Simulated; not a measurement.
**GeH (chair-type functionalised monolayer): G0W0 under other settings**

A base run on GeH (chair-type functionalised monolayer), then changed inputs.

Main program and level: unnamed code; G0W0 on LDA, plane waves, PAW; PAW set soft_1.

This is a report of a sequence of runs, with most program output left out.

In doubt: GW ran without a cut-off Coulomb interaction for the vacuum (step 5), so the values of those runs are not to be relied on.

## Step 1: Starting point

The cell holds 4 atoms: 2 Ge and 2 H. Cell: a = 3.966 Å, b = 3.966 Å, c = 30.800 Å, α = 90.0°, β = 90.0°, γ = 120.0°. It derives from Ge1H1. Vacuum lies along c.

Coordinates:

```cif
data_structure
_symmetry_space_group_name_H-M 'P 1'
_symmetry_Int_Tables_number 1
_cell_length_a 3.9656
_cell_length_b 3.9656
_cell_length_c 30.8000
_cell_angle_alpha 90.000
_cell_angle_beta 90.000
_cell_angle_gamma 120.000
_cell_volume 419.47
loop_
_atom_site_label
_atom_site_type_symbol
_atom_site_fract_x
_atom_site_fract_y
_atom_site_fract_z
_atom_site_occupancy
Ge1 Ge 0.33333 0.66667 0.51186 1
Ge2 Ge 0.66667 0.33333 0.48814 1
H3 H 0.33333 0.66667 0.56188 1
H4 H 0.66667 0.33333 0.43812 1
```

The structure was relaxed with LDA. The runs that relaxed it are not among those shown. The Coulomb interaction is cut off across the vacuum.

## Step 2: The base run: 6×6×1 mesh, 510 empty bands, screening to 66 eV, PAW set soft_1 files

G0W0 replaces the xc potential by the self-energy, built once from these orbitals. Only a window of levels is corrected, while the sums run over the empty bands that the input names. This step takes PAW set soft_1 files.

input.yaml

```yaml
crystal:
  lattice:
    - [3.9656224036, 0.0, 0.0]
    - [-1.9828112018, 3.4343297434, 0.0]
    - [0.0, 0.0, 30.8]
  atoms:
    - { symbol: Ge, position: [0.3333333333, 0.6666666667, 0.5118603261] }
    - { symbol: Ge, position: [0.6666666667, 0.3333333333, 0.4881396739] }
    - { symbol: H, position: [0.3333333333, 0.6666666667, 0.5618823602] }
    - { symbol: H, position: [0.6666666667, 0.3333333333, 0.4381176398] }
  periodic: [true, true, false]
kpoints:
  mp_grid: { grid: [6, 6, 1] }
hamiltonian:
  xc: lda
  pseudopotentials: { kind: paw, paw: { folder: soft_1 }, xc_functional: pbe }
scf:
  occupations: { method: fixed }
gw:
  n_empty_bands: 510
  ecut_chi: 66.0
  qp_bands: [v2, c2]
  qp_kpoints: band_edges
  screening: { model: contour_deformation }
```

On the command line:

```sh
dft run input.yaml --threads 2 --pin off --max-ram 73728MiB --backend cuda --events-out ev --progress --plain --runs-dir out --devices 1 --max-vram 13GiB
```

Wall time 21 s (1 × NVIDIA H100 80GB HBM3 (shared by 6 runs) with 2 threads of AMD EPYC 7R13 (Zen 3), shared host); peak memory 2.1 GiB; 28 s of CPU time.

Numbers from this step:

* bands summed: 525
* plane waves in the screening matrix: 539
* q-points in the mesh: 36
* G0W0 gap on the mesh: 2.370 eV
* k of the valence top: 0, 0, 0
* k of the conduction bottom: 0, 0, 0
* starting gap on the mesh: 1.245 eV
* Z at the valence top: 0.7046
* Z at the conduction bottom: 0.7142
* least direct G0W0 gap on the computed points: 2.370 eV

The gap on the mesh goes from 1.25 eV to 2.37 eV, a correction of +1.12 eV. The program marks an edge row as in doubt. Between the two edge states, bare exchange in place of the xc potential would open the gap by 5.26 eV, and correlation takes back 4.14 eV.

## Step 3: Variant: frequency model

input.yaml, as its differences from that of step 2:

```diff
@@ -23,2 +23,2 @@
   qp_kpoints: band_edges
-  screening: { model: contour_deformation }
+  screening: { model: godby_needs }
```

It took 21 s on 1 × NVIDIA H100 80GB HBM3 (shared by 6 runs) with 2 threads; peak memory 2.4 GiB; 28 s of CPU time.

The G0W0 gap on the mesh is 2.569 eV.

Against the base:

```
        setting                 base       variant
frequency model  contour deformation  plasmon pole
```

```
                                    quantity  variant   base
                    starting gap on the mesh    1.245  1.245
                        G0W0 gap on the mesh    2.569  2.370
least direct G0W0 gap on the computed points    2.569  2.370
                        Z at the valence top    0.774  0.705
                  Z at the conduction bottom    0.783  0.714
```

## Step 4: Variant: taller cell

The cell differs from the one that the last finished run ended in (c 30.800 → 42.800 Å).

input.yaml, the sections that differ from step 3:

```yaml
crystal:
  lattice:
    - [3.9656224036, 0.0, 0.0]
    - [-1.9828112018, 3.4343297434, 0.0]
    - [0.0, 0.0, 42.8]
  atoms:
    - { symbol: Ge, position: [0.3333333333, 0.6666666667, 0.508535001] }
    - { symbol: Ge, position: [0.6666666667, 0.3333333333, 0.491464999] }
    - { symbol: H, position: [0.3333333333, 0.6666666667, 0.5445321657] }
    - { symbol: H, position: [0.6666666667, 0.3333333333, 0.4554678343] }
  periodic: [true, true, false]
gw:
  n_empty_bands: 709
  ecut_chi: 66.0
  qp_bands: [v2, c2]
  qp_kpoints: band_edges
  screening: { model: contour_deformation }
# kpoints, hamiltonian, scf: as in step 3
```

Elapsed: 22 s, on 1 × NVIDIA H100 80GB HBM3 (shared by 6 runs) with 2 threads; peak memory 2.9 GiB.

The G0W0 gap on the mesh is 2.370 eV.

Against the base:

```
        setting  base  variant
    empty bands   510      709
cell height (Å)  30.8     42.8
```

```
                                    quantity  variant   base
                    starting gap on the mesh    1.245  1.245
                        G0W0 gap on the mesh    2.370  2.370
least direct G0W0 gap on the computed points    2.370  2.370
                        Z at the valence top    0.705  0.705
                  Z at the conduction bottom    0.714  0.714
```

## Step 5: Variant: repeated sheets, Coulomb interaction not cut

The cell differs from the one that the last finished run ended in (c 42.800 → 15.800 Å).

input.yaml, the sections that differ from step 4:

```yaml
crystal:
  lattice:
    - [3.9656224036, 0.0, 0.0]
    - [-1.9828112018, 3.4343297434, 0.0]
    - [0.0, 0.0, 15.8]
  atoms:
    - { symbol: Ge, position: [0.3333333333, 0.6666666667, 0.5231201293] }
    - { symbol: Ge, position: [0.6666666667, 0.3333333333, 0.4768798707] }
    - { symbol: H, position: [0.3333333333, 0.6666666667, 0.6206314363] }
    - { symbol: H, position: [0.6666666667, 0.3333333333, 0.3793685637] }
  periodic: [true, true, true]
gw:
  n_empty_bands: 261
  ecut_chi: 66.0
  qp_bands: [v2, c2]
  qp_kpoints: band_edges
  screening: { model: contour_deformation }
# kpoints, hamiltonian, scf: as in step 4
```

The job ended after 10 s (1 × NVIDIA H100 80GB HBM3 (shared by 6 runs) with 2 threads; peak memory 1.3 GiB; 11 s of CPU time).

Against the base:

```
        setting               base  variant
    empty bands                510      261
cell height (Å)               30.8     15.8
Coulomb cut-off  across the vacuum     none
```

```
                                    quantity  variant   base
                    starting gap on the mesh    1.245  1.245
                        G0W0 gap on the mesh    2.296  2.370
least direct G0W0 gap on the computed points    2.296  2.370
                        Z at the valence top    0.711  0.705
                  Z at the conduction bottom    0.720  0.714
```

## Step 6: Summary of results

```yaml
base: 2.37 eV, 21 s
frequency_model: 2.57 eV, 21 s
taller_cell: 2.37 eV, 22 s
repeated_sheets_coulomb_interaction_not_cut: 2.30 eV, 10 s
```

In words: Frequency model: the gap moves by +0.20 eV. Taller cell: the gap moves by +0.0003 eV. The variant differs from the base in empty bands and cell height together, so the change can't be laid to one of them. Repeated sheets, Coulomb interaction not cut: the gap moves by −0.07 eV and the time by a factor of 0.50; such settings are too crude to quote. The variant differs from the base in empty bands, cell height and Coulomb cut-off together, so the change can't be laid to one of them. All runs here use a coarse mesh and modest cutoffs; they test settings and are not final values. The mesh in the plane is coarse for a sheet; gap and any exciton binding can still move on denser ones. The many-body steps are scalar-relativistic: spin-orbit coupling is not in them. The program marks a band-edge row as in doubt, so the gap is less sure than its digits.

[Paths, hosts, dates, memory and timing lines, banners, echoed tables and standing remarks are left out of the program output.]

[Logs are printed without paths, hosts, clocks, repeated set-up lines and the standing remarks that a program may print on its own settings, such as how far it seeks lower states.]

[Runs of the session that timed out or met a known fault of the program may be left out.]

[Cells called generated may have been cut or substituted from an entry of the Crystallography Open Database or the Materials Project.]

[Hosts, paths, dates, database ids (printed as entryN), source tags and the programs' standing remarks are cut or masked in the printed files.]
